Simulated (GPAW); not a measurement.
## CoFeCo MgO4 CoFeCo 001: which magnetic order is lowest

Aim: find out whether CoFeCo MgO4 CoFeCo 001 carries moments, and which collinear order costs least.

Program: GPAW 26.7.0. Level of theory: PBE; plane waves with GPAW's PAW setups, scalar-relativistic. Results are calculated unless marked as measured.

### 1. Set-up

The cell holds 14 atoms: 4 Co, 2 Fe, 4 Mg and 4 O. Its edges and angles: a = 2.866 Å, b = 2.866 Å, c = 28.364 Å, α = 90.0°, β = 90.0°, γ = 90.0°. metal(001) layers on top of O at 2.15 A, MgO layers 2.106 A apart, unrelaxed, 12 A of vacuum. Vacuum lies along c.

### 2. Order 1, typed as ferro ++++++

The parallel start comes first: it fits the smallest cell, keeps the most symmetry and shows whether parallel moments form.

File order1.py:

```python
import json
import numpy as np
from ase import Atoms
from ase.parallel import paropen, parprint
from gpaw import GPAW

atoms = Atoms(['Co', 'Fe', 'Co', 'Mg', 'O', 'Mg', 'O', 'Mg', 'O', 'Mg', 'O', 'Co', 'Fe', 'Co'],
    cell=[[2.866, 0.0, 0.0],
         [0.0, 2.866, 0.0],
         [0.0, 0.0, 28.364318]],
    scaled_positions=[[0.0, 0.0, 0.211533],
         [0.5, 0.5, 0.262181],
         [0.0, 0.0, 0.312828],
         [0.5, 0.5, 0.388628],
         [0.0, 0.0, 0.388628],
         [0.0, 0.0, 0.462876],
         [0.5, 0.5, 0.462876],
         [0.5, 0.5, 0.537124],
         [0.0, 0.0, 0.537124],
         [0.0, 0.0, 0.611372],
         [0.5, 0.5, 0.611372],
         [0.5, 0.5, 0.687172],
         [0.0, 0.0, 0.737819],
         [0.5, 0.5, 0.788467]],
    pbc=True,
    magmoms=[1.8, 2.6, 1.8, 0.0, 0.0, 0.0, 0.0, 0.0, 0.0, 0.0, 0.0, 1.8, 2.6, 1.8])
atoms.calc = GPAW(mode={'name': 'pw', 'ecut': 600},
    xc='PBE',
    kpts={'size': (16, 16, 1), 'gamma': True},
    occupations={'name': 'fermi-dirac', 'width': 0.05},
    convergence={'density': 1e-05, 'energy': 1e-05},
    maxiter=200,
    mixer={'name': 'pulay', 'beta': 0.03, 'nmaxold': 8, 'weight': 100},
    symmetry={'tolerance': 1e-4},
    txt='order1.txt')
e = atoms.get_potential_energy(force_consistent=True)
res = {'free_energy': e, 'energy_sigma0': atoms.get_potential_energy(), 'fermi_energy': atoms.calc.get_fermi_level()}
res['moments'] = atoms.get_magnetic_moments().tolist()
res['total'] = atoms.get_magnetic_moment()
parprint('site moments (muB):', np.round(res['moments'], 3))
parprint(f"total moment: {res['total']:.3f} muB")
parprint(f'free energy: {e:.6f} eV')
atoms.calc.write('order1.gpw')
with paropen('results.json', 'w') as f:
    json.dump(res, f)
```

Launch:

```console
$ OMP_NUM_THREADS=1 mpirun -n 8 gpaw python order1.py > order1.log
```

Output:

```text
site moments (muB): [ 1.871e+00  2.715e+00  1.749e+00 -5.000e-03  1.600e-02  2.000e-03
  1.000e-03  2.000e-03  1.000e-03 -5.000e-03  1.600e-02  1.749e+00
  2.715e+00  1.871e+00]
total moment: 12.612 muB
free energy: -94.492539 eV

--- order1.txt ---
Input parameters:
  mode=PW(ecut=600),
  convergence={'density': 1e-05, 'energy': 1e-05},
  kpts=MonkhorstPack(size=(16, 16, 1), gamma=True),
  maxiter=200,
  mixer=Pulay(name='pulay', nmaxold=8, beta=0.03, weight=100, sigma=0.015, g_ss=None),
  occupations=Occupations(name='fermi-dirac', width=0.05),
  symmetry=Symmetry(tolerance=0.0001),
  xc=XC(name='PBE')

Diagonalizing LCAO Hamiltonian
Converting LCAO to pw mode
   .------.
  /|      |
 * |      |
 | |      |
 | |      |
 | |      |
 | |      |
 | |      |
 | |  Co  |
 | |      |
 | |      |
 Fe|      |
 | |  Co  |
 | |      |
 | |      |
 | |  O   |
 Mg|      |
 | |  Mg  |
 O |      |
 | |      |
 | |  O   |
 Mg|      |
 | |  Mg  |
 O |      |
 | |      |
 | |      |
 Co|      |
 | |  Fe  |
 | |      |
 | |      |
 Co|      |
 | |      |
 | |      |
 | |      |
 | |      |
 | .------.
 |/      /
 *------*

Atoms  # Å, Bohr magnetons
|    | symbol |        x |        y |         z |    initial magnetic moments |
|----|--------|----------|----------|-----------|-----------------------------|
|  0 |     Co | 0.000000 | 0.000000 |  5.999989 | ( 0.0000,  0.0000,  1.8000) |
|  1 |     Fe | 1.433000 | 1.433000 |  7.436585 | ( 0.0000,  0.0000,  2.6000) |
|  2 |     Co | 0.000000 | 0.000000 |  8.873153 | ( 0.0000,  0.0000,  1.8000) |
|  3 |     Mg | 1.433000 | 1.433000 | 11.023168 | ( 0.0000,  0.0000,  0.0000) |
|  4 |      O | 0.000000 | 0.000000 | 11.023168 | ( 0.0000,  0.0000,  0.0000) |
|  5 |     Mg | 0.000000 | 0.000000 | 13.129162 | ( 0.0000,  0.0000,  0.0000) |
|  6 |      O | 1.433000 | 1.433000 | 13.129162 | ( 0.0000,  0.0000,  0.0000) |
|  7 |     Mg | 1.433000 | 1.433000 | 15.235156 | ( 0.0000,  0.0000,  0.0000) |
|  8 |      O | 0.000000 | 0.000000 | 15.235156 | ( 0.0000,  0.0000,  0.0000) |
|  9 |     Mg | 0.000000 | 0.000000 | 17.341150 | ( 0.0000,  0.0000,  0.0000) |
| 10 |      O | 1.433000 | 1.433000 | 17.341150 | ( 0.0000,  0.0000,  0.0000) |
| 11 |     Co | 1.433000 | 1.433000 | 19.491165 | ( 0.0000,  0.0000,  1.8000) |
| 12 |     Fe | 0.000000 | 0.000000 | 20.927733 | ( 0.0000,  0.0000,  2.6000) |
| 13 |     Co | 1.433000 | 1.433000 | 22.364329 | ( 0.0000,  0.0000,  1.8000) |

Unit cell  # Å
| periodic |        x |        y |         z |   lengths |    angles |
|----------|----------|----------|-----------|-----------|-----------|
|      yes | 2.866000 | 0.000000 |  0.000000 |  2.866000 | 90.000000 |
|      yes | 0.000000 | 2.866000 |  0.000000 |  2.866000 | 90.000000 |
|      yes | 0.000000 | 0.000000 | 28.364318 | 28.364318 | 90.000000 |

Number of symmetries: 8

BZ-sampling:
  Number of BZ points: 256
  Number of IBZ points: 45

  Monkhorst-Pack size: [16, 16, 1]
  Monkhorst-Pack shift: [0.03125, 0.03125, 0.0]

K-points  # in reciprocal-cell coordinates
|     |                                coordinates |     weight |
|-----|--------------------------------------------|------------|
|   0 | (  0.00000000,   0.00000000,   0.00000000) | 0.00390625 |
|   1 | (  0.06250000,   0.00000000,   0.00000000) | 0.01562500 |
|   2 | (  0.06250000,   0.06250000,   0.00000000) | 0.01562500 |
|   3 | (  0.12500000,   0.00000000,   0.00000000) | 0.01562500 |
|   4 | (  0.12500000,   0.06250000,   0.00000000) | 0.03125000 |
|   5 | (  0.12500000,   0.12500000,   0.00000000) | 0.01562500 |
|   6 | (  0.18750000,   0.00000000,   0.00000000) | 0.01562500 |
|   7 | (  0.18750000,   0.06250000,   0.00000000) | 0.03125000 |
|   8 | (  0.18750000,   0.12500000,   0.00000000) | 0.03125000 |
|   9 | (  0.18750000,   0.18750000,   0.00000000) | 0.01562500 |
| ... |                                            |            |
|  44 | (  0.50000000,   0.50000000,   0.00000000) | 0.00390625 |

Plane wave coefficients: 7826
Cutoff: 600.0 eV

Spin-components: 2 (collinear spins)
Bands:           82
Projectors:      76
Spin-degeneracy: 1
Datatype:        complex128

Parallelization:
  kpt:    8
  domain: 1
  band:   1

Density:
  Valence electrons: 116.0
  Components: 2
  Grid points: [ 18  18 162]
  Charge: 0.0  # |e|

Potential:
  Grid points: [ 18  18 162]

species:
  Co:
    name:    Cobalt
    Z:       27.0
    valence: 9
    core:    18
    charge:  0.0  # [|e|]
    compensation charges:
      type: gauss
      rc: 0.32  # [Å]
      lmax: 2
    cutoffs:
      filter: 1.87  # [Å]
      core: 2.55  # [Å]
    projectors
    | kind |    occ | energy [eV] | rcut [Å] |
    |------|--------|-------------|----------|
    |   4s |  2.000 |      -5.469 |    1.005 |
    |   4p |  0.000 |      -1.277 |    1.058 |
    |   3d |  7.000 |      -8.205 |    1.005 |
    |    s |        |      21.742 |    1.005 |
    |    p |        |      25.934 |    1.058 |
    |    d |        |      19.007 |    1.005 |

    Using partial waves for Co as LCAO basis

  Fe:
    name:    Iron
    Z:       26.0
    valence: 8
    core:    18
    charge:  0.0  # [|e|]
    compensation charges:
      type: gauss
      rc: 0.33  # [Å]
      lmax: 2
    cutoffs:
      filter: 2.06  # [Å]
      core: 2.67  # [Å]
    projectors
    | kind |    occ | energy [eV] | rcut [Å] |
    |------|--------|-------------|----------|
    |   4s |  2.000 |      -5.291 |    1.164 |
    |   4p |  0.000 |      -1.326 |    1.058 |
    |   3d |  6.000 |      -7.505 |    1.058 |
    |    s |        |      21.920 |    1.164 |
    |    p |        |      25.885 |    1.058 |
    |    d |        |      19.706 |    1.058 |

    Using partial waves for Fe as LCAO basis

  Mg:
    name:    Magnesium
    Z:       12.0
    valence: 10
    core:    2
    charge:  0.0  # [|e|]
    compensation charges:
      type: gauss
      rc: 0.33  # [Å]
      lmax: 2
    cutoffs:
      filter: 1.86  # [Å]
      core: 0.54  # [Å]
    projectors
    | kind |    occ | energy [eV] | rcut [Å] |
    |------|--------|-------------|----------|
    |   2s |  2.000 |     -79.840 |    1.090 |
    |   3s |  2.000 |      -4.705 |    1.090 |
    |   2p |  6.000 |     -46.613 |    1.085 |
    |   3p |  0.000 |      -1.330 |    1.085 |
    |    d |        |       0.000 |    1.037 |

    Using partial waves for Mg as LCAO basis

  O:
    name:    Oxygen
    Z:       8.0
    valence: 6
    core:    2
    charge:  0.0  # [|e|]
    compensation charges:
      type: gauss
      rc: 0.21  # [Å]
      lmax: 2
    cutoffs:
      filter: 1.17  # [Å]
      core: 0.83  # [Å]
    projectors
    | kind |    occ | energy [eV] | rcut [Å] |
    |------|--------|-------------|----------|
    |   2s |  2.000 |     -23.961 |    0.688 |
    |   2p |  4.000 |      -9.029 |    0.598 |
    |    s |        |       3.251 |    0.688 |
    |    p |        |      18.182 |    0.598 |
    |    d |        |       0.000 |    0.619 |

    Using partial waves for O as LCAO basis

Reference energy: -250811.737582  # eV

eigensolver:
  PPCG
  Converge bands: occupied
  niter=2

density mixing:
  Pulay-Mixer
  Linear mixing parameters: 0.03
  Old densities: 8
  Fourier metric: weight=100, sigma=0.015

occupation numbers:
  Fermi-Dirac:
    width: 0.0500  # eV

poisson solver:
  ecut: 4800.0  # eV

xc functional:
  name: PBE with 2 nearest neighbor stencil

convergence criteria:
- Maximum integral of absolute [dens]ity change: 1e-05 electrons / valence electron
- Maximum [total energy] change in last 3 cyles: 1e-05 eV / valence electron
- Maximum integral of absolute [eigenst]ate change: 4e-08 eV^2 / valence electron
maximum number of iterations: 200

SCF iterations
|iter     |      energy | eigst |  dens |  magmom |
|---------|-------------|-------|-------|---------|
|iter:   1|       0s | -100.726406 | +0.50 |       | +12.4215|
|iter:   2|      17s |  -99.637702 | -0.86 | -0.94 | +12.4114|
|iter:   3|      34s |  -98.918797 | -1.68 | -0.98 | +12.4050|
|iter:   4|      50s |  -94.481487 | -0.45 | -1.01 | +12.3466|
|iter:   5|      67s |  -94.198457 | -1.12 | -1.25 | +12.3454|
|iter:   6|      84s |  -94.146468 | -2.28 | -1.31 | +12.3593|
|iter:   7|     100s |  -94.162919 | -1.65 | -1.36 | +12.3998|
|iter:   8|     117s |  -94.203287 | -2.46 | -1.48 | +12.4184|
|iter:   9|     133s |  -94.399100 | -2.23 | -1.51 | +12.5005|
|iter:  10|     150s |  -94.425138 | -2.53 | -1.84 | +12.5192|
[... 28 iterations left out ...]
|iter:  39|     610s |  -94.453959c| -7.73c| -4.25 | +12.6117|
|iter:  40|     618s |  -94.453959c| -7.90c| -4.32 | +12.6117|
|iter:  41|     626s |  -94.453959c| -7.48c| -4.31 | +12.6118|
|iter:  42|     634s |  -94.453958c| -7.62c| -4.45 | +12.6119|
|iter:  43|     642s |  -94.453958c| -7.70c| -4.61 | +12.6119|
|iter:  44|     650s |  -94.453957c| -8.18c| -4.64 | +12.6119|
|iter:  45|     658s |  -94.453957c| -8.46c| -4.62 | +12.6119|
|iter:  46|     670s |  -94.453957c| -7.76c| -4.64 | +12.6121|
|iter:  47|     678s |  -94.453957c| -8.25c| -4.98 | +12.6122|
|iter:  48|     686s |  -94.453957c| -8.46c| -5.13c| +12.6122|

Converged in 48 steps
Energy contributions relative to reference atoms: (reference = -250811.737582)

Energy contributions:
  Kinetic:         114.466837
  Coulomb:         -93.261538
  Zero:              0.156874
  External:          0.000000
  Xc:             -115.777548
  Entropy:          -0.077164
  Spinorbit:         0.000000
  ----------------------------
  Free energy:     -94.492539
  Extrapolated:    -94.453957

dipole moment: (-46.646454, -46.646454, -0.000313)  # |e|*Ang

Total magnetic moment: (0.000000, 0.000000, 12.612207)

Local magnetic moments
|        x |        y |         z |
|----------|----------|-----------|
| 0.000000 | 0.000000 |  1.870829 |  # Co   0
| 0.000000 | 0.000000 |  2.715059 |  # Fe   1
| 0.000000 | 0.000000 |  1.748571 |  # Co   2
| 0.000000 | 0.000000 | -0.005422 |  # Mg   3
| 0.000000 | 0.000000 |  0.015596 |  # O    4
| 0.000000 | 0.000000 |  0.001564 |  # Mg   5
| 0.000000 | 0.000000 |  0.001136 |  # O    6
| 0.000000 | 0.000000 |  0.001564 |  # Mg   7
| 0.000000 | 0.000000 |  0.001136 |  # O    8
| 0.000000 | 0.000000 | -0.005422 |  # Mg   9
| 0.000000 | 0.000000 |  0.015596 |  # O   10
| 0.000000 | 0.000000 |  1.748571 |  # Co  11
| 0.000000 | 0.000000 |  2.715059 |  # Fe  12
| 0.000000 | 0.000000 |  1.870829 |  # Co  13

Fermi level: 4.031
Eigenvalues  # (at kpt = [0.000, 0.000, 0.000])
| band index |      eig [eV] | occ [0-1] |      eig [eV] | occ [0-1] |
|------------|---------------|-----------|---------------|-----------|
|          0 |       -71.422 |     1.000 |       -71.421 |     1.000 |
|        ... |               |           |               |           |
|         51 |         2.151 |     1.000 |         3.834 |     0.981 |
|         52 |         2.259 |     1.000 |         4.221 |     0.022 |
|         53 |         2.259 |     1.000 |         4.222 |     0.021 |
|         54 |         2.260 |     1.000 |         4.422 |     0.000 |
|         55 |         2.260 |     1.000 |         4.422 |     0.000 |
|         56 |         2.771 |     1.000 |         4.662 |     0.000 |
|         57 |         2.771 |     1.000 |         4.662 |     0.000 |
|         58 |         3.088 |     1.000 |         5.205 |     0.000 |
|         59 |         3.116 |     1.000 |         5.205 |     0.000 |
|         60 |         3.116 |     1.000 |         5.205 |     0.000 |
|         61 |         3.116 |     1.000 |         5.205 |     0.000 |
|         62 |         3.116 |     1.000 |         5.363 |     0.000 |
|         63 |         3.143 |     1.000 |         5.584 |     0.000 |
|         64 |         3.358 |     1.000 |         5.663 |     0.000 |
|         65 |         3.358 |     1.000 |         5.663 |     0.000 |
|         66 |         4.973 |     0.000 |         6.006 |     0.000 |
|        ... |               |           |               |           |
|         81 |        14.740 |     0.000 |        14.981 |     0.000 |

No gap
No difference between direct/indirect transitions
```

The job ended after 12 min (8 MPI ranks of Arm Neoverse V2, shared host; peak memory 3.5 GiB).

Spin moment in the augmentation sphere by atom:

| atom | spin moment in the augmentation sphere (μB) |
| --- | --- |
| Co1 | 1.87 |
| Fe2 | 2.72 |
| Co3 | 1.75 |
| Mg4 | -0.01 |
| O5 | 0.02 |
| Mg6 | 0.00 |
| O7 | 0.00 |
| Mg8 | 0.00 |
| O9 | 0.00 |
| Mg10 | -0.01 |
| O11 | 0.02 |
| Co12 | 1.75 |
| Fe13 | 2.72 |
| Co14 | 1.87 |

Read from the output:

```
magnetization : 12.61 μB
final state   : ferromagnetic
```

After 48 cycles the largest moment stands at 2.72 μB.

[end of part 1 of 2]

[Logs and program files are shortened in this print: banners, set-up blocks, solver, clock and traceback lines can be left out without a mark of their own.]

[Logs are printed without paths, hosts, clocks, repeated set-up lines and the standing remarks that a program may print on its own settings, such as how far it seeks lower states.]

[Hosts, paths, dates, database ids (printed as entryN), source tags and the programs' standing remarks are cut or masked in the printed files.]

[Where a cell is said to come from a database of computed structures, the database is the Materials Project.]
